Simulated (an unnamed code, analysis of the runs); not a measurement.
# Scatterers in a linear Rh chain, part 4 of 5

Aim: how strongly do single defects scatter electrons in this chain?

unnamed code; DFT PBE, plane waves, PAW; relaxation of a chain's period (the session's first sound run).

So far, conductance of the junction (G₀): step 5 (transmission, 14 atoms, defect HH set into the chain) 0.845.

### Step 7. Transmission, 12 atoms, defect one atom moved sideways, not relaxed

This step: DFT PBE, plane waves, PAW; transmission of a junction in a chain (unnamed code).

System of this step: linear Rh chain, one atom moved sideways, not relaxed. The cell holds 12 atoms: 12 Rh. Its edges and angles: a = 7.500 Å, b = 7.500 Å, c = 26.929 Å, α = 90.0°, β = 90.0°, γ = 90.0°. Regions: held atoms, 8 atoms (8 Rh); free atoms, 4 atoms (4 Rh). Vacuum lies along a and b. The structure's axis is c.

The transmission is computed for this geometry in the same way.

Input file input.yaml:

```yaml
crystal:
  lattice:
    - [7.5, 0.0, 0.0]
    - [0.0, 7.5, 0.0]
    - [0.0, 0.0, 26.9294922343]
  atoms:
    - { symbol: Rh, position: [0.5, 0.5, 0.0], spin: 0.27 }
    - { symbol: Rh, position: [0.5, 0.5, 0.083333333], spin: 0.27 }
    - { symbol: Rh, position: [0.5, 0.5, 0.166666667], spin: 0.27 }
    - { symbol: Rh, position: [0.5, 0.5, 0.25], spin: 0.27 }
    - { symbol: Rh, position: [0.5, 0.5, 0.333333333], spin: 0.27 }
    - { symbol: Rh, position: [0.5, 0.5, 0.416666667], spin: 0.27 }
    - { symbol: Rh, position: [0.606666667, 0.5, 0.5], spin: 0.27 }
    - { symbol: Rh, position: [0.5, 0.5, 0.583333333], spin: 0.27 }
    - { symbol: Rh, position: [0.5, 0.5, 0.666666667], spin: 0.27 }
    - { symbol: Rh, position: [0.5, 0.5, 0.75], spin: 0.27 }
    - { symbol: Rh, position: [0.5, 0.5, 0.833333333], spin: 0.27 }
    - { symbol: Rh, position: [0.5, 0.5, 0.916666667], spin: 0.27 }
magnetization:
  spin_polarized: true
kpoints:
  mp_grid: { grid: [1, 1, 5] }
scf:
  occupations: { method: fermi_dirac, width: 0.05 }
hamiltonian:
  xc: pbe
output:
  transmission:
    e_range: [-2, 2]
    de: 0.035
    kmesh: [1, 1]
    reduced_basis: true
    leads: [[11, 0]]
  dos: { projected: true, e_range: [-4, 3] }
  write_potential: true
  write_density: true
  volumetric_format: npy
```

On the command line:

```bash
$ dft run input.yaml --threads 4 --pin off --max-ram 8192MiB --backend cpu --events-out ev --progress --plain --runs-dir out
```

Numbers of over 12 decimals in the logs are rounded to 6 here.

The log of the run:

```text
[...]
Crystal: 12 atoms, lattice volume = 1514.784 Å³
Basis set: ecut = 420 eV, 29641 PW (Γ)
Bands: 125, of which v1, the nominal top of the filled ones, is band 102 counted from 1 (101 counted from 0)
Symmetry: 4 space group operations
[...]
k-points: 3 of 5
[...]
Starting moments: Σ|m| = 3.24 μB on 12 of 12 sites
[...]
SCF iter  16: F=-76796.231230 eV  HF=-76796.231230 eV  |F-HF|=3.20e-9  |Δ(HF+E_count)|=   3.75e-9  Δρ=2.62e-7 (↑2.30e-7 ↓2.62e-7)  dr2=4.18e-9  dr2_m=5.14e-10  M=2.556 μB ∫|m|=2.653 μB  ethr=7.48e-12  ⟨swp⟩=2.3  Hψ=1406  notcnv=0
SCF 1 converged in 16 iterations: F = -76796.231230 eV  dr2 = 4.18e-9
[...]
transmission: 68 of 408 steps passed
transmission: 102 of 408 steps passed
[...]
transmission: 408 of 408 steps passed
[...]
SCF converged after 16 iterations
Magnetization: 2.5557 μB (103.2778 up, 100.7222 down)
Absolute magnetization: 2.6198 μB (∫|ρ↑−ρ↓|, with the PAW one-centre terms)
[...]
Per-site moments (μB) at R_I (Å): [(0.119021, 0.925701), (0.198292, 0.925701), (0.253488, 0.925701), (0.154603, 0.925701), (0.063362, 0.925701), (0.137486, 0.925701), (0.249454, 0.982763), (0.137486, 0.925701), (0.063362, 0.925701), (0.154603, 0.925701), (0.253488, 0.925701), (0.198292, 0.925701)]
Free energy (F): -76796.231230 eV
[...]
Internal energy: -76795.954754 eV  (E = F + TS)
E sigma→0 (E₀):  -76796.092992 eV
Entropy (-TS):   -0.276475 eV (-23.040 meV/atom)
Fermi energy:    -2.299111 eV
[...]
--- Band table (eV; the first three rows and the last of 6) ---
  k-point 0 ↑: bands = [... 98 lower, -2.5536, -2.5216, -2.4972, -2.4920, -2.4092, -2.3042, -2.1611, -1.9634, ... 19 higher]
  k-point 1 ↑: bands = [... 98 lower, -2.5200, -2.4971, -2.4948, -2.4878, -2.4586, -2.2678, -2.1300, -1.9875, ... 19 higher]
  k-point 2 ↑: bands = [... 98 lower, -2.5403, -2.5099, -2.4943, -2.4124, -2.4063, -2.2808, -2.1365, -2.1018, ... 19 higher]
  k-point 2 ↓: bands = [... 98 lower, -2.3766, -2.3075, -2.2949, -2.2528, -2.2214, -2.2051, -2.0475, -2.0248, ... 19 higher]
--- Transmission ---
  basis      : 497 plane waves across, 34 finite elements along
  points     : 1, standing for a mesh of 1 x 1
[...]
filled         : 34.7 meV over the level at which it is neutral
    channels       : 4.000000e0 up, 6.000000e0 down
[...]
junction   : crystal 0 to crystal 0, 0.42 to 25.11 Å
    transmission   : 3.032404e0 up, 3.766488e0 down
[...]
conductance    : 4.3740e14 S/m² at 300 K (4.3669e14 on every other energy)
[...]
resistance     : 6.4251e-4 Ω µm² beyond half of each lead's own
```

Wall time 81 s (4 threads of Intel Xeon Platinum 8375C at 2.90GHz (Ice Lake), shared host); peak memory 4 GiB; 5 min of CPU time.

This step gave:

```yaml
energy_at_zero_smearing: -76796.0930 eV
total_moment: 2.556 μB
absolute_moment: 2.620 μB
transmission_at_the_energy_nearest_the_fermi_level_spin_up: 3.032
transmission_at_the_energy_nearest_the_fermi_level_spin_down: 3.766
channels_at_the_energy_nearest_the_fermi_level_spin_down: 6
step_of_the_lead_s_hamiltonian: 29.9 meV
conductance_of_the_junction: 3.175 G₀
```

The transmission by energy, zero at the Fermi level:

```csv
energy (eV),spin up,spin down
-2.000,2.60,2.39
-1.895,2.66,2.58
-1.790,2.71,2.65
-1.685,2.74,2.71
-1.615,2.77,2.74
-1.510,2.80,2.77
-1.405,2.90,2.80
-1.300,3.20,2.83
-1.195,3.71,3.33
-1.090,3.83,3.18
-0.985,4.40,3.33
-0.915,4.72,3.89
-0.810,5.00,4.54
-0.740,5.04,4.81
-0.705,5.03,4.93
-0.600,4.86,5.14
-0.495,4.52,5.04
-0.390,4.22,4.80
-0.285,4.23,4.60
-0.250,4.33,4.48
-0.215,4.30,4.32
-0.110,3.15,3.75
-0.005,3.03,3.77
0.100,2.92,3.16
0.205,2.81,3.21
0.310,2.69,3.19
0.415,2.57,3.08
0.485,2.49,2.96
0.590,2.38,2.73
0.695,2.27,2.46
0.800,2.14,2.19
0.905,1.95,1.97
1.010,1.68,1.83
1.115,1.37,1.79
1.185,1.28,1.44
1.290,1.05,1.41
1.395,0.988,0.995
1.500,0.985,0.987
1.605,0.983,0.983
1.710,0.981,0.981
1.815,0.979,0.979
1.885,0.978,0.977
```

Table of open channels of the lead by energy, zero at the Fermi level:

```csv
energy (eV),spin up,spin down
-2.00,3,3
-1.90,3,3
-1.79,3,3
-1.69,3,3
-1.58,3,3
-1.48,3,3
-1.37,5,3
-1.23,5,5
-1.12,5,5
-1.02,6,5
-0.92,6,6
-0.81,6,6
-0.70,6,6
-0.60,6,6
-0.49,6,6
-0.39,6,6
-0.28,6,6
-0.18,6,6
-0.07,4,6
-0.01,4,6
0.07,4,4
0.17,4,4
0.28,4,4
0.38,4,4
0.48,4,4
0.59,4,4
0.69,4,4
0.80,4,4
0.91,4,4
1.01,4,4
1.11,3,4
1.22,3,3
1.36,1,3
1.47,1,1
1.57,1,1
1.68,1,1
1.78,1,1
1.89,1,1
1.99,1,1
```

Projected DOS an atom over height of the atomic layer and energy from the Fermi level. Layers: Rh Rh Rh Rh Rh Rh Rh Rh Rh Rh Rh Rh (hydrogen named only where alone); broadened by a Gaussian of 0.15 eV, since few k-points sample the long cell.

Ten even steps from '0' (0.43 states/eV) to '9' (4.87 states/eV), each cell a mean:
```
111100000111
333221012233
112332123321
111122222111
211123332111
333334443333
667766666776
777778787777
666758985766
777778987777
877796669777
656553335565
222111211122
000001310000
010001210001
000101210100
100101210100
001001110010
011012121011
210121012101
222331013322
444431013444
```
Columns: height of the atomic layer (Å) from 0 to 24.7; rows upwards: energy from the Fermi level (eV) from -3.98 to 1.47.

Site moment by atom:

```csv
atom,site moment (μB)
Rh1,0.119
Rh2,0.198
Rh3,0.253
Rh4,0.155
Rh5,0.063
Rh6,0.137
Rh7,0.249
Rh8,0.137
Rh9,0.063
Rh10,0.155
Rh11,0.253
Rh12,0.198
```

The conductance is 3.18 G₀, with 4 spin-up and 6 spin-down channels open in the lead. The lead's Hamiltonian steps by 29.9 meV, which the program calls too much for a lead.

### Step 8. Conductance and thermopower from T(E), 12 atoms

This step: Landauer integrals over the computed T(E), interpolated linearly between its energies (analysis of the runs above).

Numbers from this step:

```yaml
conductance_at_300_k_interpolated_from_t_e: 3.246 G₀
thermopower_at_300_k: 6.102 μV/K
lorenz_number_over_l0: 0.9963
spin_polarisation_of_the_transmission: -9.548 %
```

T(E) held rigid; rough near sharp steps of T(E). Table of conductance at 300 K by shift of the leads' level:

shift of the leads' level (eV), conductance at 300 K (G₀) and a bar from the least value:
```
    -1.65       2.74 #############
    -1.55       2.77 #############
    -1.45       2.83 ##############
    -1.40       2.87 ##############
    -1.30       3.06 ################
    -1.20       3.43 ##################
    -1.10       3.53 ###################
    -1.05       3.64 ####################
    -0.95       4.09 #######################
    -0.85       4.60 ###########################
    -0.75       4.89 #############################
    -0.65       4.99 ##############################
    -0.60       4.97 ##############################
    -0.50       4.73 ############################
    -0.40       4.52 ##########################
    -0.30       4.41 ##########################
    -0.20       4.07 #######################
    -0.15       3.72 ####################
    -0.05       3.36 ##################
     0.05       3.11 ################
     0.15       3.03 ###############
     0.20       3.01 ###############
     0.30       2.94 ###############
     0.40       2.84 ##############
     0.50       2.70 #############
     0.60       2.54 ############
     0.65       2.45 ###########
     0.75       2.26 ##########
     0.85       2.07 ########
     0.95       1.87 #######
     1.05       1.67 #####
     1.10       1.59 #####
     1.20       1.38 ###
     1.30       1.21 ##
     1.40       1.03 
     1.45       1.00 
     1.55       0.98 
     1.65       0.98
```

T(E) held rigid; rough near sharp steps of T(E). Thermopower at 300 K against shift of the leads' level:

shift of the leads' level (eV), thermopower at 300 K (μV/K) and a bar from the least value:
```
     -1.6       -0.9 ############
     -1.4       -2.7 #########
     -1.2       -4.8 ######
     -1.0       -8.5 
     -0.8       -4.3 ######
     -0.6        1.6 ###############
     -0.4        1.9 ################
     -0.2       11.0 ##############################
      0.0        6.1 ######################
      0.2        1.2 ###############
      0.4        3.1 ##################
      0.6        5.1 #####################
      0.8        6.4 #######################
      1.0        8.3 #########################
      1.2       11.3 ##############################
      1.4        8.8 ##########################
      1.6        0.2 #############
```

The two levels move by half the bias each and T(E) is held rigid. The current from the zero-bias T(E) by bias:

```csv
bias (V),current from the zero-bias T(E) (μA)
0.000,0
0.100,25.1
0.200,50.2
0.300,75.9
0.400,103
0.500,131
0.600,159
0.700,188
0.800,216
0.900,245
1.000,273
1.100,302
1.200,331
1.300,360
1.400,389
1.500,417
1.600,444
1.700,470
1.800,496
1.900,520
2.000,542
```

The thermopower is 6.10 μV/K. The Lorenz ratio is 1.00, where the Wiedemann-Franz law gives 1. Moving the level by up to 0.1 eV either way gives 1.7 to 7.5 μV/K.

### Step 9. Transmission, 12 atoms, defect abrupt collinear domain wall

This step: DFT PBE, plane waves, PAW; transmission of a junction in a chain (unnamed code).

The transmission is computed for this geometry in the same way.

Input file input.yaml:

```yaml
crystal:
  lattice:
    - [7.5, 0.0, 0.0]
    - [0.0, 7.5, 0.0]
    - [0.0, 0.0, 26.9294922343]
  atoms:
    - { symbol: Rh, position: [0.5, 0.5, 0.0], spin: 0.27 }
    - { symbol: Rh, position: [0.5, 0.5, 0.083333333], spin: 0.27 }
    - { symbol: Rh, position: [0.5, 0.5, 0.166666667], spin: 0.27 }
    - { symbol: Rh, position: [0.5, 0.5, 0.25], spin: 0.27 }
    - { symbol: Rh, position: [0.5, 0.5, 0.333333333], spin: 0.27 }
    - { symbol: Rh, position: [0.5, 0.5, 0.416666667], spin: 0.27 }
    - { symbol: Rh, position: [0.5, 0.5, 0.5], spin: -0.27 }
    - { symbol: Rh, position: [0.5, 0.5, 0.583333333], spin: -0.27 }
    - { symbol: Rh, position: [0.5, 0.5, 0.666666667], spin: -0.27 }
    - { symbol: Rh, position: [0.5, 0.5, 0.75], spin: -0.27 }
    - { symbol: Rh, position: [0.5, 0.5, 0.833333333], spin: -0.27 }
    - { symbol: Rh, position: [0.5, 0.5, 0.916666667], spin: -0.27 }
magnetization:
  spin_polarized: true
kpoints:
  mp_grid: { grid: [1, 1, 5] }
scf:
  occupations: { method: fermi_dirac, width: 0.05 }
hamiltonian:
  xc: pbe
output:
  transmission:
    e_range: [-2, 2]
    de: 0.035
    kmesh: [1, 1]
    reduced_basis: true
    leads: [[2, 3], [8, 9]]
  write_potential: true
  write_density: true
  volumetric_format: npy
```

The log of the run:

```text
[...]
Crystal: 12 atoms, lattice volume = 1514.784 Å³
Basis set: ecut = 420 eV, 29641 PW (Γ)
Bands: 125, of which v1, the nominal top of the filled ones, is band 102 counted from 1 (101 counted from 0)
Symmetry: 16 space group operations
[...]
k-points: 3 of 5
[...]
Starting moments: Σ|m| = 3.24 μB on 12 of 12 sites
Starting magnetic order: antiferromagnet; a translation exchanges its spin sublattices: spin-degenerate at every k-point
[...]
SCF iter  14: F=-76796.077830 eV  HF=-76796.077830 eV  |F-HF|=2.74e-9  |Δ(HF+E_count)|=   6.93e-7  Δρ=2.07e-7 (↑2.07e-7 ↓2.06e-7)  dr2=3.38e-9  dr2_m=3.23e-11  M=0.000 μB ∫|m|=1.801 μB  ethr=1.02e-11  ⟨swp⟩=8.7  Hψ=1345  notcnv=0
SCF 1 converged in 14 iterations: F = -76796.077830 eV  dr2 = 3.38e-9
[...]
transmission: 40 of 240 steps passed
transmission: 60 of 240 steps passed
[...]
transmission: 240 of 240 steps passed
[...]
SCF converged after 14 iterations
Magnetization: 0.0000 μB (102.0000 up, 102.0000 down)
Absolute magnetization: 1.7974 μB (∫|ρ↑−ρ↓|, with the PAW one-centre terms)
[...]
Per-site moments (μB) at R_I (Å): [(0.053951, 0.925701), (0.132290, 0.925701), (0.162130, 0.925701), (0.162130, 0.925701), (0.132290, 0.925701), (0.053951, 0.925701), (-0.053951, 0.925701), (-0.132290, 0.925701), (-0.162130, 0.925701), (-0.162130, 0.925701), (-0.132290, 0.925701), (-0.053951, 0.925701)]
Free energy (F): -76796.077830 eV
[...]
Internal energy: -76795.755725 eV  (E = F + TS)
E sigma→0 (E₀):  -76795.916777 eV
Entropy (-TS):   -0.322106 eV (-26.842 meV/atom)
Fermi energy:    -2.331012 eV
[...]
--- Band table (eV; the first three rows and the last of 6) ---
  k-point 0 ↑: bands = [... 98 lower, -2.5143, -2.5141, -2.4588, -2.4575, -2.3462, -2.3444, -1.6914, -1.6914, ... 19 higher]
  k-point 1 ↑: bands = [... 98 lower, -2.4474, -2.4464, -2.4431, -2.3474, -2.3456, -2.3437, -1.9318, -1.9318, ... 19 higher]
  k-point 2 ↑: bands = [... 98 lower, -2.4346, -2.4339, -2.3496, -2.3477, -2.2671, -2.1907, -2.1907, -2.1027, ... 19 higher]
  k-point 2 ↓: bands = [... 98 lower, -2.4346, -2.4339, -2.3496, -2.3477, -2.2671, -2.1907, -2.1907, -2.1027, ... 19 higher]
--- Transmission ---
  basis      : 497 plane waves across, 20 finite elements along
  points     : 1, standing for a mesh of 1 x 1
[...]
filled         : 8.3 meV over the level at which it is neutral
    channels       : 4.000000e0 up, 6.000000e0 down
[...]
filled         : 8.3 meV over the level at which it is neutral
    channels       : 6.000000e0 up, 4.000000e0 down
[...]
junction   : crystal 0 to crystal 1, 6.31 to 17.53 Å
    transmission   : 3.999883e0 up, 3.999884e0 down
[...]
conductance    : 5.5136e14 S/m² at 300 K (5.5288e14 on every other energy)
[...]
resistance     : 2.4248e-4 Ω µm² beyond half of each lead's own
```

Elapsed: 66 s, on 4 threads; peak memory 3.3 GiB; 3.9 min of CPU time.

This step gave:

| Item | Value |
| --- | --- |
| energy at zero smearing | -76795.9168 eV |
| absolute moment | 1.797 μB |
| transmission at the energy nearest the Fermi level, spin up | 4.000 |
| transmission at the energy nearest the Fermi level, spin down | 4.000 |
| step of the lead's Hamiltonian | 16.6 meV |
| conductance of the junction | 4.003 G₀ |

The transmission by energy, zero at the Fermi level:

```csv
energy (eV),spin up,spin down
-2.00,3,3
-1.90,3,3
-1.79,3,3
-1.69,3,3
-1.58,3,3
-1.48,3,3
-1.37,3,3
-1.23,4.96,4.96
-1.12,5.00,5.00
-1.02,5.00,5.00
-0.92,5.97,5.97
-0.81,6.00,6.00
-0.70,6.00,6.00
-0.60,6.00,6.00
-0.56,6.00,6.00
-0.49,6.00,6.00
-0.39,6.00,6.00
-0.28,5.98,5.98
-0.18,5.65,5.65
-0.07,4.00,4.00
-0.01,4.00,4.00
0.07,4.00,4.00
0.17,4.00,4.00
0.28,4.00,4.00
0.38,4.00,4.00
0.48,4.00,4.00
0.59,4.00,4.00
0.69,4.00,4.00
0.80,3.99,3.99
0.91,3.99,3.99
1.01,3.94,3.94
1.11,2.98,2.98
1.22,2.94,2.94
1.36,1,1
1.47,1,1
1.57,1,1
1.68,1,1
1.78,1,1
1.89,1,1
1.99,1,1
```

Table of open channels of the lead by energy, zero at the Fermi level:

```csv
energy (eV),spin up,spin down
-2.00,3,3
-1.90,3,3
-1.79,3,3
-1.69,3,3
-1.58,3,3
-1.48,3,3
-1.37,5,3
-1.23,5,5
-1.12,5,5
-1.02,6,5
-0.92,6,6
-0.81,6,6
-0.70,6,6
-0.60,6,6
-0.49,6,6
-0.39,6,6
-0.28,6,6
-0.18,6,6
-0.07,4,6
-0.01,4,6
0.07,4,4
0.17,4,4
0.28,4,4
0.38,4,4
0.48,4,4
0.59,4,4
0.69,4,4
0.80,4,4
0.91,4,4
1.01,4,4
1.11,3,4
1.22,3,3
1.36,1,3
1.47,1,1
1.57,1,1
1.68,1,1
1.78,1,1
1.89,1,1
1.99,1,1
```

Site moment by atom:

```csv
atom,site moment (μB)
Rh1,0.054
Rh2,0.132
Rh3,0.162
Rh4,0.162
Rh5,0.132
Rh6,0.054
Rh7,-0.054
Rh8,-0.132
Rh9,-0.162
Rh10,-0.162
Rh11,-0.132
Rh12,-0.054
```

The conductance is 4.00 G₀, with 4 spin-up and 6 spin-down channels open in the lead. The lead's Hamiltonian steps by 16.6 meV, which the program lets pass, though it counts in the error estimate.

For the conductance of the junction, step 7 gave 3.18 G₀; this run, with other starting moments and defect abrupt collinear domain wall, gives 4.00 G₀ (+26 %).

### Step 10. Landauer integrals, 12 atoms

This step: Landauer integrals over the computed T(E), interpolated linearly between its energies (analysis of the runs above).

This step gave:

```
conductance at 300 K, interpolated from T(E) : 4.003 G₀
thermopower at 300 K                         : 0.5319 μV/K
Lorenz number over L0                        : 1.012
spin polarisation of the transmission        : -1.79e-5 %
```

[end of part 4 of 5]

[Logs are printed without paths, hosts, clocks, repeated set-up lines and the standing remarks that a program may print on its own settings, such as how far it seeks lower states.]

[Hosts, paths, dates, database ids (printed as entryN), source tags and the programs' standing remarks are cut or masked in the printed files.]
